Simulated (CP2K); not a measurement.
The O K edge of N-methylacetamide was computed by TDDFT (CP2K XAS_TDP, aug-cc-pVDZ, TDA) at these levels: BHandHLYP, PBEh(45%) and PBEh(45%) + GW2X. The first three lines of O5 (bonded to C) with a strength over 0.0015, energy in eV and strength:

```tsv
run	first	second	third
1	527.53 (0.036)	533.30 (0.002)	533.73 (0.003)
2	530.14 (0.038)	533.81 (0.002)	535.66 (0.002)
3	532.22 (0.036)	538.00 (0.002)	538.42 (0.003)
```

Q: Which run is which?

Run 1: PBEh(45%) (45 % exact exchange). Run 2: BHandHLYP (50 % exact exchange). Run 3: PBEh(45%) + GW2X (45 % exact exchange). Self-interaction lifts the core level, so the uncorrected lines rise with the share of exact exchange. The GW2X run keeps the spacings of its parent: 5.78 eV between the first two lines in run 3, 5.77 eV in run 1. Its shift is +4.69 eV, since the Kohn–Sham level at this share of exchange lies that far above the quasiparticle level.

Wall times of the underlying runs (CP2K, core-level spectrum, C3H7NO, 12 atoms, basis aug-cc-pVDZ), all on 2 threads of Arm Neoverse V2, shared host:

| level | runs | wall time |
| --- | --- | --- |
| PBEh(45%), all-electron | 2 | 20 to 72 s each |
| BHandHLYP, all-electron | 1 | 70 s |

[Banner, clock and machine lines of the logs are left out without a mark of their own.]

[Logs are printed without paths, hosts, clocks, repeated set-up lines and the standing remarks that a program may print on its own settings, such as how far it seeks lower states.]

[Hosts, paths, dates, database ids (printed as entryN), source tags and the programs' standing remarks are cut or masked in the printed files.]
